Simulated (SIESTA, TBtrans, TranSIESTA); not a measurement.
# Green-function transport: Au(111) with the stacking steps -, first of a series, part 2 of 4

Aim: the trend of the conductance over a series that starts from Au(111) with the stacking steps -. The current runs along the third cell vector; the first and last atoms are layers of the leads.

SIESTA 5.4.2, TranSIESTA 5.4.2 and TBtrans 5.4.2; PBE, numerical atomic orbitals (DZP), PseudoDojo norm-conserving files converted to PSML; Green functions with half-infinite leads (the session's first sound run).

So far. Step 2 (Bulk run of the lead): SIESTA lists orbital radii in bohr. The longest on the lead's atoms, 6.13 bohr, is 3.24 Å, so two such orbitals overlap up to 6.49 Å; the nearest atoms of layers two apart are 9.78 Å apart. The projectors of the pseudopotentials let the Hamiltonian reach a little farther than the overlap. Step 3 (The junction at zero bias, 14 atoms, case reversed …): The open region is not held to a fixed charge; it ends 0.0023 electron over neutrality, which is small.

### 4. Transmission at zero bias, 14 atoms, case reversed stacking steps 1

This step: PBE, numerical atomic orbitals (DZP), PseudoDojo norm-conserving files converted to PSML; open system by non-equilibrium Green functions (TBtrans 5.4.2).

With the Hamiltonian fixed, the transmission follows on an energy grid along the real axis; no further self-consistency is needed.

TBT.fdf

```
TS.Voltage 0 eV
%block TBT.k
  18 0 0 0.0
  0 18 0 0.0
  0 0 1 0.0
%endblock TBT.k
%block TBT.Contour.line
  from -1.02 eV to 1.02 eV
  delta 0.04 eV
  method mid-rule
%endblock TBT.Contour.line
TBT.T.Bulk true
TBT.DOS.Gf true
TBT.T.Eig 0
TBT.Elecs.Eta 0.0001 eV
%include DEV.fdf
```

Command:

```bash
$ OMP_NUM_THREADS=1 mpirun -n 4 tbtrans TBT.fdf > s0.tbt0.out
```

The log of the run:

```text
[set-up: chosen lines alone; mixer, timer, moment and ruler lines and repeats of a warning are left out throughout]
                           *  WELCOME TO TBtrans  *
reinit: Reading from file TBT.fdf
reinit: System Label: DEV
tbt: Number of transport k-points = 164
tbt: Electronic temperature (reference)             =  300.0000 K
tbt: No applied bias
tbt:           >> Electrodes <<
tbt: >> Left
tbt:   Chemical shift                               =    0.000000 eV
tbt:   Electronic temperature                       =  300.000000 K
tbt:   Electrode self-energy imaginary Eta          =  0.1000E-03 eV
tbt: >> Right
tbt:   Chemical shift                               =    0.000000 eV
tbt:   Electronic temperature                       =  300.000000 K
tbt:   Electrode self-energy imaginary Eta          =  0.1000E-03 eV
ts:              >> TBtrans contour <<
 Left principal cell is perfect!
 Right principal cell is perfect!
Region (8): [A]-device
  [ 4 -- 11 ]
  [ 1 -- 3 ]
  [ 4 -- 5 ]
  [ 12 -- 14 ]
  [ 10 -- 11 ]
Region (5): [TRI] device region
tbt: [memory] sum of electrode and sparse: 3.548 MB
tbt: Estimated file size of DEV.TBT.nc: 8.591 MB
[...]
Currents (ensure entire Fermi function window):
Left -> Right, V [V] / I [A]:  0.00000     V /  0.00000     A
Left -> Right, V [V] / P [W]:  0.00000     V /  0.00000     W
```

Run time: 42 s. Hardware: 4 MPI ranks of Arm Neoverse V2, shared host; peak memory 0.17 GiB.

This step gave:

```yaml
transmission_at_the_fermi_level: 0.7640
open_channels_of_the_lead: 0.8053
conductance: 0.7639 G₀
conductance_per_area: 7.86e14 S/m²
thermopower: -0.7556 μV/K
```

One spin. Table of transmission by energy, zero at the Fermi level:

```
energy (eV)  transmission
     -1.000         0.628
     -0.920         0.641
     -0.880         0.646
     -0.800         0.653
     -0.720         0.655
     -0.640         0.656
     -0.600         0.655
     -0.520         0.659
     -0.440         0.664
     -0.360         0.670
     -0.320         0.713
     -0.240         0.753
     -0.160         0.765
     -0.120         0.753
     -0.040         0.761
      0.000         0.764
      0.040         0.767
      0.120         0.774
      0.160         0.777
      0.240         0.785
      0.320         0.791
      0.360         0.794
      0.440         0.798
      0.520         0.784
      0.600         0.838
      0.640         0.842
      0.720         0.859
      0.800         0.870
      0.880         0.876
      0.920         0.877
      1.000         0.879
```

At the mean Fermi level; k in fractions of b1, b2. Transmission by k, the first 40 of 164 rows:

```
      k1         k2    weight         t
 -0.4444   6.24e-17  0.006173    0.9968
 -0.3889  -1.18e-17  0.006173    0.9999
 -0.3333   4.86e-17  0.006173    0.9999
 -0.2778   3.11e-17  0.006173    0.9999
 -0.2222   3.12e-17  0.006173    0.9999
 -0.1667   2.43e-17  0.006173    0.9999
 -0.1111   1.56e-17  0.006173    0.9998
-0.05556   7.80e-18  0.006173   1.17e-8
       0          0  0.003086  2.30e-10
     0.5  -2.33e-17  0.003086  0.003547
 -0.4444    0.05556  0.006173    0.1973
 -0.3889    0.05556  0.006173    0.9997
 -0.3333    0.05556  0.006173    0.9999
 -0.2778    0.05556  0.006173    0.9999
 -0.2222    0.05556  0.006173    0.9999
 -0.1667    0.05556  0.006173    0.9999
 -0.1111    0.05556  0.006173    0.9999
-0.05556    0.05556  0.006173    0.9996
       0    0.05556  0.006173   1.17e-8
 0.05556    0.05556  0.006173   1.17e-8
  0.1111    0.05556  0.006173    0.9996
  0.1667    0.05556  0.006173    0.9999
  0.2222    0.05556  0.006173    0.9999
  0.2778    0.05556  0.006173    0.9999
  0.3333    0.05556  0.006173    0.9999
  0.3889    0.05556  0.006173    0.9999
  0.4444    0.05556  0.006173    0.9997
     0.5    0.05556  0.006173    0.1971
 -0.4444     0.1111  0.006173  4.05e-14
 -0.3889     0.1111  0.006173    0.9343
 -0.3333     0.1111  0.006173    0.9998
 -0.2778     0.1111  0.006173    0.9999
 -0.2222     0.1111  0.006173    0.9999
 -0.1667     0.1111  0.006173    0.9999
 -0.1111     0.1111  0.006173    0.9999
-0.05556     0.1111  0.006173    0.9999
       0     0.1111  0.006173    0.9998
 0.05556     0.1111  0.006173    0.9996
  0.1111     0.1111  0.006173    0.9998
  0.1667     0.1111  0.006173    0.9999
```

Mulliken DOS an atom, one spin over height of the atomic layer and energy from the Fermi level.

Ten even steps from '0' (0.09 states/eV) to '9' (1.03 states/eV), each cell a mean:
```
00000000
00000000
00000000
10000111
00000000
00000000
00000000
00000000
00000000
00000000
00000000
00000000
00000000
11111110
44446899
00000000
00000000
00000000
00000000
00000000
00000000
00000000
```
Columns: height of the atomic layer (Å) from 8.43 to 25.3; rows upwards: energy from the Fermi level (eV) from -1 to 1.

One spin. Open channels of the lead against energy, zero at the Fermi level:

energy (eV), open channels of the lead and a bar from the least value:
```
   -1.000      0.669 
   -0.920      0.669 
   -0.800      0.670 
   -0.720      0.670 
   -0.600      0.676 #
   -0.520      0.676 #
   -0.440      0.713 ######
   -0.320      0.803 ###################
   -0.240      0.824 ######################
   -0.160      0.824 ######################
   -0.040      0.805 ###################
    0.000      0.805 ###################
    0.040      0.805 ###################
    0.160      0.805 ###################
    0.240      0.805 ###################
    0.320      0.805 ###################
    0.440      0.805 ###################
    0.520      0.805 ###################
    0.600      0.861 ###########################
    0.720      0.879 ##############################
    0.800      0.879 ##############################
    0.920      0.879 ##############################
    1.000      0.879 ##############################
```

One spin; device region. Density of states, device against energy, zero at the Fermi level; read off at these points:

```
energy (eV)  density of states, device (states/eV)
     -1.000                                   1.54
     -0.920                                   1.19
     -0.880                                   1.11
     -0.800                                   1.01
     -0.720                                  0.888
     -0.640                                  0.816
     -0.600                                  0.793
     -0.520                                  0.774
     -0.440                                  0.855
     -0.360                                   1.09
     -0.320                                   11.3
     -0.240                                   1.66
     -0.160                                   1.48
     -0.120                                   1.25
     -0.040                                   1.15
      0.000                                   1.11
      0.040                                   1.07
      0.120                                   1.02
      0.160                                  0.996
      0.240                                  0.962
      0.320                                  0.939
      0.360                                  0.932
      0.440                                  0.945
      0.520                                  0.965
      0.600                                   1.49
      0.640                                   1.29
      0.720                                   1.50
      0.800                                   1.24
      0.880                                   1.14
      0.920                                   1.11
      1.000                                   1.07
```

The conductance is 0.764 G0. By hand: With G0 = 2e²/h = 77.48 µS, G = 0.764 × 77.48 µS = 59.2 µS, a resistance of 16.9 kΩ a cell. Mott's formula S = −(π²k²T/3e) d ln T/dE has the factor 7.33 µV/K × eV at 300 K; T(−0.05 eV) = 0.7598 and T(+0.05 eV) = 0.7679 give a slope of 0.106 per eV and S ≈ -0.779 µV/K, against -0.756 from the full integral. Per area that is a resistance of 0.00127 Ω µm², or 0.0655 fΩ m² once the contact resistance of the lead's 0.8054 channels (thermal mean) is taken off.

### 5. Self-consistent junction, 0 V, 16 atoms, case reversed stacking steps 2

This step: PBE, numerical atomic orbitals (DZP), PseudoDojo norm-conserving files converted to PSML; open system by non-equilibrium Green functions (TranSIESTA 5.4.2).

System of this step: Au(111) with the stacking steps - -. The cell holds 16 atoms: 16 Au. Its edges and angles: a = 2.949 Å, b = 2.949 Å, c = 38.521 Å, α = 90.0°, β = 90.0°, γ = 60.0°. Regions: left electrode layer, 3 atoms (3 Au); scattering region, 10 atoms (10 Au); right electrode layer, 3 atoms (3 Au). The structure's axis is c.

Changed here: reversed stacking steps 2.

DEV.fdf

```
SystemLabel DEV
NumberOfAtoms 16
NumberOfSpecies 1
%block ChemicalSpeciesLabel
  1 79 Au
%endblock ChemicalSpeciesLabel
LatticeConstant 1.0 Ang
%block LatticeVectors
  2.948635 0.000000 0.000000
  1.474318 2.553593 0.000000
  0.000000 0.000000 38.520810
%endblock LatticeVectors
AtomicCoordinatesFormat Ang
%block AtomicCoordinatesAndAtomicSpecies
  0.000000 0.000000 1.203775 1
  1.474318 0.851198 3.611326 1
  2.948635 1.702395 6.018877 1
  0.000000 0.000000 8.426427 1
  1.474318 0.851198 10.833978 1
  2.948635 1.702395 13.241528 1
  1.474318 0.851198 15.649079 1
  0.000000 0.000000 18.056630 1
  1.474318 0.851198 20.464180 1
  2.948635 1.702395 22.871731 1
  0.000000 0.000000 25.279282 1
  1.474318 0.851198 27.686832 1
  2.948635 1.702395 30.094383 1
  0.000000 0.000000 32.501933 1
  1.474318 0.851198 34.909484 1
  2.948635 1.702395 37.317035 1
%endblock AtomicCoordinatesAndAtomicSpecies
XC.Functional GGA
XC.Authors PBE
PAO.BasisSize DZP
PAO.EnergyShift 0.01 Ry
PAO.SplitNorm 0.15
Mesh.Cutoff 300 Ry
ElectronicTemperature 300 K
Spin non-polarized
MaxSCFIterations 200
SCF.MustConverge true
SCF.DM.Tolerance 0.002
SCF.H.Tolerance 0.03 eV
TS.SCF.DM.Tolerance 0.0001
TS.SCF.H.Tolerance 2.205e-04 Ry
SCF.Mixer.Method Pulay
SCF.Mixer.Weight 0.05
SCF.Mixer.History 10
WriteMullikenPop 1
%block kgrid.MonkhorstPack
  10 0 0 0.0
  0 10 0 0.0
  0 0 2 0.0
%endblock kgrid.MonkhorstPack
%block TS.Elecs
  Left
  Right
%endblock TS.Elecs
%block TS.Elec.Left
  HS ELEC.TSHS
  DM-init bulk
  chemical-potential Left
  semi-inf-direction -A3
  electrode-position 1
  bulk true
  Eta 0.0001 eV
  Out-of-core true
  tbt.Out-of-core false
%endblock TS.Elec.Left
%block TS.Elec.Right
  HS ELEC.TSHS
  DM-init bulk
  chemical-potential Right
  semi-inf-direction +A3
  electrode-position end -1
  bulk true
  Eta 0.0001 eV
  Out-of-core true
  tbt.Out-of-core false
%endblock TS.Elec.Right
%block TS.ChemPots
  Left
  Right
%endblock TS.ChemPots
%block TS.ChemPot.Left
  mu V/2
  contour.eq
    begin
      C-Left
      T-Left
    end
%endblock TS.ChemPot.Left
%block TS.Contour.C-Left
  part circle
  from -130.0 eV + V/2 to -10 kT + V/2
  points 40
  method g-legendre
%endblock TS.Contour.C-Left
%block TS.Contour.T-Left
  part tail
  from prev to inf
  points 10
  method g-fermi
%endblock TS.Contour.T-Left
%block TS.ChemPot.Right
  mu -V/2
  contour.eq
    begin
      C-Right
      T-Right
    end
%endblock TS.ChemPot.Right
%block TS.Contour.C-Right
  part circle
  from -130.0 eV - V/2 to -10 kT - V/2
  points 40
  method g-legendre
%endblock TS.Contour.C-Right
%block TS.Contour.T-Right
  part tail
  from prev to inf
  points 10
  method g-fermi
%endblock TS.Contour.T-Right
TS.Elecs.Neglect.Principal true
TS.Contours.Eq.Pole 2.5 eV
%block TS.Contours.nEq
  neq
%endblock TS.Contours.nEq
%block TS.Contour.nEq.neq
  part line
  from -|V|/2 - 5 kT to |V|/2 + 5 kT
  delta 0.02 eV
  method mid-rule
%endblock TS.Contour.nEq.neq
Diag.ParallelOverK true
SaveElectrostaticPotential true
DM.UseSaveDM true
SolutionMethod transiesta
TS.Voltage 0 eV
TS.SCF.dQ.Converge false
TS.Contours.nEq.Eta 0.005 eV
```

Command:

```bash
$ OMP_NUM_THREADS=1 mpirun -n 4 siesta DEV.fdf > s1.scf0.out
```

The log of the run:

```text
[...]
initatomlists: Number of atoms, orbitals, and projectors:     16   304   400
siesta: k-grid: Number of k-points = 116
ts: Voltage                                         =    0.0000 Volts
Attempting to read DM, EDM from TSDE file... Failed...
Attempting to read DM from file... Failed...
InitMesh: MESH = 30 x 30 x 432 = 388800
[...]
iscf     Eharris(eV)        E_KS(eV)     FreeEng(eV)     dDmax    Ef(eV) dHmax(eV)
[...]
ts-scf:    9   -71833.249399   -71833.253172   -71833.253172  0.000242 -2.858377  0.006825
[...]
ts-scf:   11   -71833.255681   -71833.254312   -71833.254312  0.000121 -2.858377  0.010997
ts-q:   189.577    56.579     0.423    56.579     0.422  0.163E-02
ts-scf:   12   -71833.254223   -71833.254341   -71833.254341  0.000033 -2.858377  0.001728
[...]
SCF Convergence by DM+H criterion
max |DM_out - DM_in|         :     0.0000328213
max |H_out - H_in|      (eV) :     0.0017275353
     Q(TS) - Q(dev)          :     0.0016258242
SCF cycle converged after 12 iterations
Total charge                  [Q]  :    304.00163
Excess charge                [dQ]  :  1.62582E-03
siesta:         Total =  -64503.625574
siesta:         Fermi =      -2.858377
Job completed
```

Run time: 1.8 min. Hardware: 4 MPI ranks; peak memory 0.85 GiB.

The open region is not held to a fixed charge; it ends 0.0016 electron over neutrality, which is small.

### 6. T(E) at 0 V, 16 atoms, case reversed stacking steps 2

This step: PBE, numerical atomic orbitals (DZP), PseudoDojo norm-conserving files converted to PSML; open system by non-equilibrium Green functions (TBtrans 5.4.2).

TBT.fdf is that of step 4.

Command:

```bash
$ OMP_NUM_THREADS=1 mpirun -n 4 tbtrans TBT.fdf > s1.tbt0.out
```

The log of the run:

```text
[set-up: chosen lines alone; mixer, timer, moment and ruler lines and repeats of a warning are left out throughout]
                           *  WELCOME TO TBtrans  *
reinit: Reading from file TBT.fdf
reinit: System Label: DEV
tbt: Number of transport k-points = 164
tbt: Electronic temperature (reference)             =  300.0000 K
tbt: No applied bias
tbt:           >> Electrodes <<
tbt: >> Left
tbt:   Chemical shift                               =    0.000000 eV
tbt:   Electronic temperature                       =  300.000000 K
[...]
tbt:   Electronic temperature                       =  300.000000 K
tbt:   Electrode self-energy imaginary Eta          =  0.1000E-03 eV
ts:              >> TBtrans contour <<
 Left principal cell is perfect!
 Right principal cell is perfect!
Region (10): [A]-device
  [ 4 -- 13 ]
  [ 1 -- 3 ]
  [ 4 -- 5 ]
  [ 14 -- 16 ]
  [ 12 -- 13 ]
Region (6): [TRI] device region
tbt: [memory] sum of electrode and sparse: 3.944 MB
tbt: Estimated file size of DEV.TBT.nc: 9.804 MB
[...]
Currents (ensure entire Fermi function window):
Left -> Right, V [V] / I [A]:  0.00000     V /  0.00000     A
Left -> Right, V [V] / P [W]:  0.00000     V /  0.00000     W
```

Run time: 44 s. Hardware: 4 MPI ranks; peak memory 0.22 GiB.

One spin. The transmission by energy, zero at the Fermi level:

```
energy (eV)  transmission
     -1.000         0.656
     -0.920         0.657
     -0.800         0.653
     -0.720         0.658
     -0.600         0.663
     -0.520         0.664
     -0.440         0.669
     -0.320         0.696
     -0.240         0.766
     -0.160         0.789
     -0.040         0.791
      0.000         0.795
      0.040         0.799
      0.120         0.802
      0.160         0.802
      0.240         0.799
      0.320         0.794
      0.440         0.787
      0.520         0.772
      0.600         0.828
      0.720         0.855
      0.800         0.867
      0.920         0.870
      1.000         0.871
```

The conductance is 0.795 G0, 4.1 % over that of the case reversed stacking steps 1. By hand: Mott's formula S = −(π²k²T/3e) d ln T/dE has the factor 7.33 µV/K × eV at 300 K; T(−0.05 eV) = 0.7902 and T(+0.05 eV) = 0.7996 give a slope of 0.119 per eV and S ≈ -0.870 µV/K, against -0.806 from the full integral. Per area that is a resistance of 0.00122 Ω µm².

### 7. The junction at zero bias, 15 atoms, case reversed stacking steps 3

This step: PBE, numerical atomic orbitals (DZP), PseudoDojo norm-conserving files converted to PSML; open system by non-equilibrium Green functions (TranSIESTA 5.4.2).

System of this step: Au(111) with the stacking steps - - -. The cell holds 15 atoms: 15 Au. Its edges and angles: a = 2.949 Å, b = 2.949 Å, c = 36.113 Å, α = 90.0°, β = 90.0°, γ = 60.0°. Regions: left electrode layer, 3 atoms (3 Au); scattering region, 9 atoms (9 Au); right electrode layer, 3 atoms (3 Au). The structure's axis is c.

Changed here: reversed stacking steps 3.

Edit DEV.fdf of step 5 so:

```diff
@@ -1,3 +1,3 @@
 SystemLabel DEV
-NumberOfAtoms 16
+NumberOfAtoms 15
 NumberOfSpecies 1
@@ -10,3 +10,3 @@
   1.474318 2.553593 0.000000
-  0.000000 0.000000 38.520810
+  0.000000 0.000000 36.113259
 %endblock LatticeVectors
@@ -22,10 +22,9 @@
   0.000000 0.000000 18.056630 1
-  1.474318 0.851198 20.464180 1
-  2.948635 1.702395 22.871731 1
-  0.000000 0.000000 25.279282 1
-  1.474318 0.851198 27.686832 1
-  2.948635 1.702395 30.094383 1
-  0.000000 0.000000 32.501933 1
-  1.474318 0.851198 34.909484 1
-  2.948635 1.702395 37.317035 1
+  2.948635 1.702395 20.464180 1
+  0.000000 0.000000 22.871731 1
+  1.474318 0.851198 25.279282 1
+  2.948635 1.702395 27.686832 1
+  0.000000 0.000000 30.094383 1
+  1.474318 0.851198 32.501933 1
+  2.948635 1.702395 34.909484 1
 %endblock AtomicCoordinatesAndAtomicSpecies
```

Command:

```bash
$ OMP_NUM_THREADS=1 mpirun -n 4 siesta DEV.fdf > s2.scf0.out
```

The log of the run:

```text
[...]
initatomlists: Number of atoms, orbitals, and projectors:     15   285   375
siesta: k-grid: Number of k-points = 116
ts: Voltage                                         =    0.0000 Volts
Attempting to read DM, EDM from TSDE file... Failed...
Attempting to read DM from file... Failed...
InitMesh: MESH = 30 x 30 x 384 = 345600
[...]
iscf     Eharris(eV)        E_KS(eV)     FreeEng(eV)     dDmax    Ef(eV) dHmax(eV)
[...]
ts-scf:   11   -67801.814581   -67801.799375   -67801.799375  0.000745 -2.834014  0.177530
[...]
ts-scf:   13   -67801.790262   -67801.787104   -67801.787104  0.000146 -2.834014  0.001354
ts-q:   170.578    56.579     0.423    56.579     0.423  0.320E-02
ts-scf:   14   -67801.787326   -67801.787215   -67801.787215  0.000010 -2.834014  0.001337
[...]
SCF Convergence by DM+H criterion
max |DM_out - DM_in|         :     0.0000095985
max |H_out - H_in|      (eV) :     0.0013374538
     Q(TS) - Q(dev)          :     0.0031958855
SCF cycle converged after 14 iterations
Total charge                  [Q]  :    285.00320
Excess charge                [dQ]  :  3.19589E-03
siesta:         Total =  -60472.158447
siesta:         Fermi =      -2.834014
Job completed
```

The job ended after 1.7 min (4 MPI ranks; peak memory 0.83 GiB).

The open region is not held to a fixed charge; it ends 0.0032 electron over neutrality, which is small.

(Continued in part 3 of 4.)

[Logs are printed without paths, hosts, clocks, repeated set-up lines and the standing remarks that a program may print on its own settings, such as how far it seeks lower states.]

[Hosts, paths, dates, database ids (printed as entryN), source tags and the programs' standing remarks are cut or masked in the printed files.]

[The hand estimate by Mott's formula is printed only where it lies within 25 % of the full integral.]
